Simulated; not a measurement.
Computed results, one entry a study.

## Relaxing Be(0001) slab with a vacancy pit (68 atoms)

The cell holds 68 atoms: 68 Be. Cell: a = 6.858 Å, b = 9.144 Å, c = 20.960 Å, α = 90.0°, β = 90.0°, γ = 60.0°. It derives from Be (hcp). hcp Be (a = 2.286 A, c = 3.584 A), (0001) slab of 3 repeat layers, 3 x 4 surface cells, 12 A of vacuum; top layer removed within 2.31 A of one point (a pit); atoms within 3.23 A of the bottom held; every coordinate displaced by a Gaussian of 0.05 A; then relaxed. Vacuum lies along c.

| Item | Value |
| --- | --- |
| method | Kohn-Sham DFT, PBE, PAW (set soft_2), plane waves |
| program | unnamed code |
| settings of one run | cutoff 420 eV, 3×3×1 k-mesh, Fermi-Dirac occupations, smearing width 0.1 eV, threads 4, repeats 1×1×1 |
| cost | 3 runs, 81 s in all on 4 threads of AMD EPYC 9R45, shared host (the runs of this entry) |
| notes | The program’s warnings: xc potential rough in thin density. 30 levels are partly filled, by over 2 % (on the run’s k-points), as in a metal. |
| energy change in the relaxation | -22.49 meV/atom |
| r.m.s. displacement | 0.11 Å |
| largest displacement | 0.55 Å |
| free energy per atom | -92.5307 eV/atom |
| r.m.s. force component | 0.2311 eV/Å |
| wall time of the 3 DFT runs | 81 s |

Relaxation lowers the energy by 22.5 meV/atom and moves atoms by 0.11 Å r.m.s.; the r.m.s. force component goes from 0.40 to 0.23 eV/Å, held atoms included. By the final cutoffs 0 of 365 bonded pairs parted and 1 joined. First to last step the energy falls by 1.529 eV; the largest move, 0.55 Å, is that of Be21.

[Hosts, paths, dates, database ids (printed as entryN), source tags and the programs' standing remarks are cut or masked in the printed files.]
